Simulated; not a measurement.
# CF/CF (chair bilayer): band gap by G0W0 on PBEsol

Wanted: the gap of CF/CF (chair bilayer) with a many-body correction, and the time that it takes.

Calculated with an electronic-structure code; PBEsol, then G0W0 on it, plane waves, PAW.

Most raw output is cut from this account.

**1. The starting structure**

The cell holds 8 atoms: 4 C and 4 F. Its edges and angles: a = 2.610 Å, b = 2.610 Å, c = 45.600 Å, α = 90.0°, β = 90.0°, γ = 120.0°. Regions: layer 1 (CF), 4 atoms (2 C and 2 F); layer 2 (CF), 4 atoms (2 C and 2 F). Vacuum lies along c.

As a file:

```cif
data_structure
_symmetry_space_group_name_H-M 'P 1'
_symmetry_Int_Tables_number 1
_cell_length_a 2.6100
_cell_length_b 2.6100
_cell_length_c 45.6000
_cell_angle_alpha 90.000
_cell_angle_beta 90.000
_cell_angle_gamma 120.000
_cell_volume 269.01
loop_
_atom_site_label
_atom_site_type_symbol
_atom_site_fract_x
_atom_site_fract_y
_atom_site_fract_z
_atom_site_occupancy
C1 C 0.33333 0.66667 0.44013 1
C2 C 0.66667 0.33333 0.42917 1
F3 F 0.33333 0.66667 0.47039 1
F4 F 0.66667 0.33333 0.39890 1
C5 C 0.33333 0.66667 0.57083 1
C6 C 0.66667 0.33333 0.55987 1
F7 F 0.33333 0.66667 0.60110 1
F8 F 0.66667 0.33333 0.52961 1
```

The start is a generated structure, not a measured one. The Coulomb interaction is cut off across the vacuum.

The logs state that the PAW files were generated under PBE.

**2. Relaxation**

The structure is relaxed first.

This step: DFT, PBEsol-D3(BJ), plane waves, PAW; PAW set soft_1.

input.yaml

```yaml
crystal:
  lattice:
    - [2.61, 0.0, 0.0]
    - [-1.305, 2.2603263039, 0.0]
    - [0.0, 0.0, 45.6]
  atoms:
    - { symbol: C, position: [0.3333333333, 0.6666666667, 0.4401315789] }
    - { symbol: C, position: [0.6666666667, 0.3333333333, 0.4291666667] }
    - { symbol: F, position: [0.3333333333, 0.6666666667, 0.4703947368] }
    - { symbol: F, position: [0.6666666667, 0.3333333333, 0.3989035087] }
    - { symbol: C, position: [0.3333333333, 0.6666666667, 0.5708333333] }
    - { symbol: C, position: [0.6666666667, 0.3333333333, 0.5598684211] }
    - { symbol: F, position: [0.3333333333, 0.6666666667, 0.6010964913] }
    - { symbol: F, position: [0.6666666667, 0.3333333333, 0.5296052632] }
  periodic: [true, true, false]
kpoints:
  mp_grid: { grid: [9, 9, 1] }
hamiltonian:
  xc: pbesol
  dispersion: d3bj
  pseudopotentials: { kind: paw, paw: { folder: soft_1 }, xc_functional: pbe }
scf:
  occupations: { method: fermi_dirac, width: 0.02 }
relax:
  f_tol: 0.01
  max_steps: 100
  cell: {}
output:
  write_density: true
  write_potential: true
  elf: true
  volumetric_format: npy
```

On the command line:

```sh
$ dft run input.yaml --threads 4 --pin off --max-ram 17510MiB --backend cpu --events-out ev --progress --plain --runs-dir out
```

Wall time 12 s (4 threads of Arm Neoverse V2, shared host); peak memory 0.6 GiB.

Step by step:

| step | energy less that of the first step (eV) | largest force component (eV/Å) | volume (Å³) |
| --- | --- | --- | --- |
| 1 | 0.0000 | 0.7384 | 269.01 |
| 2 | -0.0551 | 0.2570 | 265.44 |
| 3 | -0.0683 | 0.0181 | 262.10 |
| 4 | -0.0679 | 0.0132 | 262.66 |
| 5 | -0.0679 | 0.0036 | 262.64 |
| 6* | -0.0612 | 0.0033 | 262.64 |
| 7 | -0.0617 | 0.0117 | 262.35 |
| 8 | -0.0617 | 0.0001 | 262.36 |
| 9* | -0.0614 | 0.0001 | 262.36 |

Relaxation steps marked * repeat the geometry before them on a plane-wave basis chosen anew for their cell, so energy and pressure can jump there.

Forces are held to the 12 operations that the run works with; a distortion that breaks them can't arise in this run.

| cell as run | before | after | change |
| --- | --- | --- | --- |
| a (Å) | 2.610 | 2.578 | -1.2 % |
| b (Å) | 2.610 | 2.578 | -1.2 % |

The atoms that moved most (Å, along periodic axes as changes of fractional coordinates times the final cell, across vacuum about the mean position):

| atom | dx | dy | dz | length |
| --- | --- | --- | --- | --- |
| F7 | 0.000 | 0.000 | -0.067 | 0.067 |
| F4 | 0.000 | 0.000 | 0.067 | 0.067 |
| C2 | 0.000 | 0.000 | 0.051 | 0.051 |
| C5 | 0.000 | 0.000 | -0.051 | 0.051 |
| C6 | 0.000 | 0.000 | -0.044 | 0.044 |
| C1 | 0.000 | 0.000 | 0.044 | 0.044 |
| F3 | 0.000 | 0.000 | 0.027 | 0.027 |
| F8 | 0.000 | 0.000 | -0.027 | 0.027 |

The program's warnings for this run: xc potential rough in thin density.

**3. Bands along the symmetry lines**

Levels along a band path and on the mesh show where this functional puts the band edges.

This step: DFT, PBEsol, plane waves, PAW; PAW set soft_1.

The cell differs from the one that the last finished run ended in (c 45.600 → 41.400 Å).

input.yaml

```yaml
crystal:
  lattice:
    - [2.5775015636, 0.0, 0.0]
    - [-1.2887507818, 2.2321818324, 0.0]
    - [0.0, 0.0, 41.4]
  atoms:
    - { symbol: C, position: [0.3333333333, 0.6666666667, 0.4351258358] }
    - { symbol: C, position: [0.6666666667, 0.3333333333, 0.4232116467] }
    - { symbol: F, position: [0.3333333333, 0.6666666667, 0.4680534723] }
    - { symbol: F, position: [0.6666666667, 0.3333333333, 0.3902764968] }
    - { symbol: C, position: [0.3333333333, 0.6666666667, 0.5767883533] }
    - { symbol: C, position: [0.6666666667, 0.3333333333, 0.5648741642] }
    - { symbol: F, position: [0.3333333333, 0.6666666667, 0.6097235032] }
    - { symbol: F, position: [0.6666666667, 0.3333333333, 0.5319465277] }
  periodic: [true, true, false]
kpoints:
  mp_grid: { grid: [9, 9, 1] }
  band_path:
    path:
      - [0, 0, 0]
      - [0.5, 0, 0]
      - [0.3333333333333, 0.3333333333333, 0]
      - [0, 0, 0]
    npoints: 10
hamiltonian:
  xc: pbesol
  pseudopotentials: { kind: paw, paw: { folder: soft_1 }, xc_functional: pbe }
scf:
  occupations: { method: fermi_dirac, width: 0.02 }
  n_extra_bands: 6
output:
  eigenvalues: true
  forces: true
  stress: true
  write_density: true
  write_potential: true
  elf: true
  volumetric_format: npy
```

Wall time 2.8 s (4 threads); peak memory 0.56 GiB.

Numbers from this step:

| Property | Result |
| --- | --- |
| filled bands | 22 |
| gap | 2.954 eV |
| valence top at | Γ |
| conduction bottom at | Γ |
| least direct gap | 2.954 eV |
| cell height | 41.4 Å |
| thickness between outer atoms | 9.085 Å |
| ionisation potential (top face) | 7.569 eV |
| electron affinity (top face) | 4.616 eV |

Over mesh and path the gap is 2.954 eV, direct, at k = Γ. The program's warnings for this run: xc potential rough in thin density.

The electronic bands at the labelled points (eV, zero at the top of the highest nominally filled band):

| point | band 19 | band 20 | band 21 | band 22 | band 23 | band 24 | band 25 | band 26 |
| --- | --- | --- | --- | --- | --- | --- | --- | --- |
| Γ | -0.01 | -0.01 | 0.00 | 0.00 | 2.95 | 3.24 | 7.41 | 7.42 |
| halfway | -2.58 | -2.54 | -0.95 | -0.94 | 4.67 | 4.82 | 7.82 | 7.99 |
| M | -3.73 | -3.70 | -1.51 | -1.48 | 5.33 | 5.36 | 8.80 | 8.88 |
| halfway | -3.89 | -3.82 | -2.31 | -2.27 | 7.31 | 7.35 | 9.05 | 9.23 |
| K | -3.77 | -3.77 | -3.20 | -3.12 | 8.95 | 8.95 | 9.01 | 9.01 |
| halfway | -2.60 | -2.57 | -1.61 | -1.58 | 5.52 | 5.69 | 8.84 | 8.90 |
| Γ | -0.01 | -0.01 | 0.00 | 0.00 | 2.95 | 3.24 | 7.42 | 7.42 |

Electrostatic potential energy in the ca plane at fractional y = 0.333, with atoms of C and F within 0.2 Å of it. With pseudopotentials it is smooth inside the atoms' cores, unlike the true potential.

Ten even steps from '0' (-56 eV) to '9' (0 eV), each cell a mean:
```
99999999999999999997567546889999999756754688
99999999999999999983124003789999998311410278
99999999999999999972002001789999998200300168
99999999999999999984235114789999999422520378
99999999999999999998678656889999999867865688
99999999999999999999998877788899999999887778
99999999999999999999999877788899999999987778
99999999999999999999998877789999999999887778
```
Columns run along c (16.0 Å, from fractional 0.21 to 0.60 of the cell; values clipped at the 3rd and 97th percentile), rows up along a (2.6 Å). Atoms in or near the plane, at fractional coordinates: C at (0.42, 0.67), F at (0.39, 0.67), C at (0.56, 0.67), F at (0.53, 0.67).

Valence density in the ca plane at fractional y = 0.333, with atoms of C and F within 0.2 Å of it. It is the smooth field of the valence electrons, not physical close to the nuclei.

Ten steps, logarithmic in the rise over the least value, from '0' (0 e/Å³) to '9' (12 e/Å³), each cell a mean:
```
00000000000000000025654454321210002565445432
00000000000000000147975555311100013798555531
00000000000000000148986555310000014898655531
00000000000000000137875555311110003687555531
00000000000000000024543454322220002454345432
00000000000000000001222344323431000122124432
00000000000000000001111234334431000111123433
00000000000000000012222344323321001222234432
```
Columns run along c (16.0 Å, from fractional 0.21 to 0.60 of the cell), rows up along a (2.6 Å). Atoms in or near the plane, at fractional coordinates: C at (0.42, 0.67), F at (0.39, 0.67), C at (0.56, 0.67), F at (0.53, 0.67).

**4. The quasiparticle correction**

G0W0 replaces the xc potential by a self-energy built once from the orbitals of the start. Levels are corrected in the window of bands that the input names, at points of the mesh.

This step: G0W0 on PBEsol, plane waves, PAW; PAW set soft_1.

input.yaml, the sections that differ from step 3:

```yaml
kpoints:
  mp_grid: { grid: [6, 6, 1] }
scf:
  occupations: { method: fixed }
  convergence: { dr2_threshold: 1.0e-10 }
gw:
  n_empty_bands: 220
  ecut_chi: 55.0
  qp_bands: [v2, c2]
  qp_kpoints: band_edges
  screening: { model: contour_deformation }
# crystal, hamiltonian: as in step 3
# output: removed
```

It took 25 s on 4 threads; peak memory 1.1 GiB.

This step gave:

- bands summed: 242
- plane waves in the screening matrix: 249
- q-points in the mesh: 36
- G0W0 gap over the corrected points: 6.265 eV
- k of the valence top: 0, 0, 0
- k of the conduction bottom: 0, 0, 0
- starting gap on the mesh: 2.953 eV
- Z at the valence top: 0.8320
- Z at the conduction bottom: 0.8513
- least direct G0W0 gap over the corrected points: 6.265 eV

Over 4 of 7 irreducible mesh points the G0W0 gap is 6.265 eV, direct, at k = Γ. The PBEsol gap of this run on the mesh is 2.953 eV. The two states that bound the G0W0 gap lie that far apart at the start, so the correction of the gap is 6.265 − 2.953 = +3.312 eV. The start of this run differs from the step before in mesh (9×9×1 and 6×6×1).

Labels follow the order of the start: v1 is the top filled band, c1 the lowest empty one; levels that stay degenerate share a row, the window can cut a multiplet, doubted levels are not marked in this list, bands outside the window were not corrected, and the list may be a part of the corrected levels. The levels before and after the correction (eV, zero at the valence-band top of each column):

|  | conduction bottom | valence top |
| --- | --- | --- |
| Kohn-Sham | 2.95 | 0.00 |
| G0W0 | 6.26 | 0.00 |

|  | level | occupation | energy (eV) |
| --- | --- | --- | --- |
| Kohn-Sham | Γ v2-v1 | 2 | 0.000 |
| Kohn-Sham | Γ c1 | 0 | 2.953 |
| Kohn-Sham | Γ c2 | 0 | 3.239 |
| G0W0 | Γ v2-v1 | 2 | 0.000 |
| G0W0 | Γ c1 | 0 | 6.265 |
| G0W0 | Γ c2 | 0 | 6.661 |

The parts of the quasiparticle energy for the two states that bound the G0W0 gap, in eV on the run's own scale (QP = start + Σx + Σc − Vxc, with Σc at the quasiparticle energy):

| edge | k | band | start | Σx | Σc | Vxc | Z | QP |
| --- | --- | --- | --- | --- | --- | --- | --- | --- |
| valence top | Γ | 21 | −7.569 | −25.611 | 3.343 | −21.044 | 0.832 | −8.793 |
| conduction bottom | Γ | 23 | −4.616 | −11.078 | −3.587 | −16.752 | 0.851 | −2.528 |

**5. Side by side**

Each gap is the least one over the points named; times are wall times on shared hosts, not benchmarks. A G0W0 time includes the run's own self-consistent start. Rows marked * are further runs, not shown as steps, whose inputs differ from the G0W0 step on the same start in the columns given; solver thresholds can differ too.

| level | mesh | files, cutoff | bands summed, screening | points | gap (eV) | valence top | conduction bottom | least direct gap (eV) | time |
| --- | --- | --- | --- | --- | --- | --- | --- | --- | --- |
| PBEsol | 9×9×1 | soft_1 PAW, 420 eV | - | mesh and path | 2.954 | Γ | Γ | 2.954 | 2.8 s |
| G0W0@PBEsol* | 6×6×1 | soft_1 PAW, 420 eV | 110, 30 eV | 4 of 7 irreducible mesh points | 6.637 | Γ | Γ | 6.637 | 10 s |
| G0W0@PBEsol | 6×6×1 | soft_1 PAW, 420 eV | 242, 55 eV | 4 of 7 irreducible mesh points | 6.265 | Γ | Γ | 6.265 | 25 s |

**6. What came out**

| Quantity | Value |
| --- | --- |
| PBEsol gap over mesh and path | 2.954 eV, direct, at k = Γ |
| G0W0@PBEsol gap over 4 of 7 irreducible mesh points | 6.265 eV, direct, at k = Γ |
| GW settings | 6×6×1 mesh, 220 empty bands, screening to 55 eV, PAW set soft_1 files |
| known limits | finite bands, screening cutoff and k mesh; no spin-orbit coupling in G0W0; screening cutoff under 40 eV in some runs |

Over 4 of 7 irreducible mesh points the G0W0 gap is 6.265 eV, direct, at k = Γ. The PBEsol gap of this run on the mesh is 2.953 eV. The two states that bound the G0W0 gap lie that far apart at the start, so the correction of the gap is 6.265 − 2.953 = +3.312 eV. The valence state moves by −8.793 − (−7.569) = −1.224 eV and the conduction state by −2.528 − (−4.616) = +2.088 eV, on the run's own scale; with 110 bands the edge states move by −1.342 and +2.343 eV, so the split between the edges depends on the bands and cutoff. Both edges that PBEsol shows over mesh and path lie at k points where levels were corrected. Levels at other points were not corrected, so a lower G0W0 gap elsewhere in the zone is not ruled out. From 110 bands and 30 eV to 242 bands and 55 eV the gap moves by 6.265 − 6.637 = −0.372 eV; bands and screening cutoff rise together, so their parts are not told apart. Two runs can't test a law of convergence, so the limit is not known. The G0W0 runs are scalar-relativistic. No pair of G0W0 runs that differ in the mesh alone is shown (6×6×1 is a supercell whose nearest images lie 15 Å apart), so the error from the mesh is not known here. G0W0 is shown with one set of atomic data (soft_1 PAW), so the error from the files is not known here. A screening cutoff under 40 eV is crude: G0W0@PBEsol with 110 bands at 30 eV.

[Paths, hosts, dates, memory and timing lines, banners, echoed tables and standing remarks are left out of the program output.]

[Logs are printed without paths, hosts, clocks, repeated set-up lines and the standing remarks that a program may print on its own settings, such as how far it seeks lower states.]

[Runs of the session that timed out or met a known fault of the program may be left out.]

[Cells called generated may have been cut or substituted from an entry of the Crystallography Open Database or the Materials Project.]

[Hosts, paths, dates, database ids (printed as entryN), source tags and the programs' standing remarks are cut or masked in the printed files.]
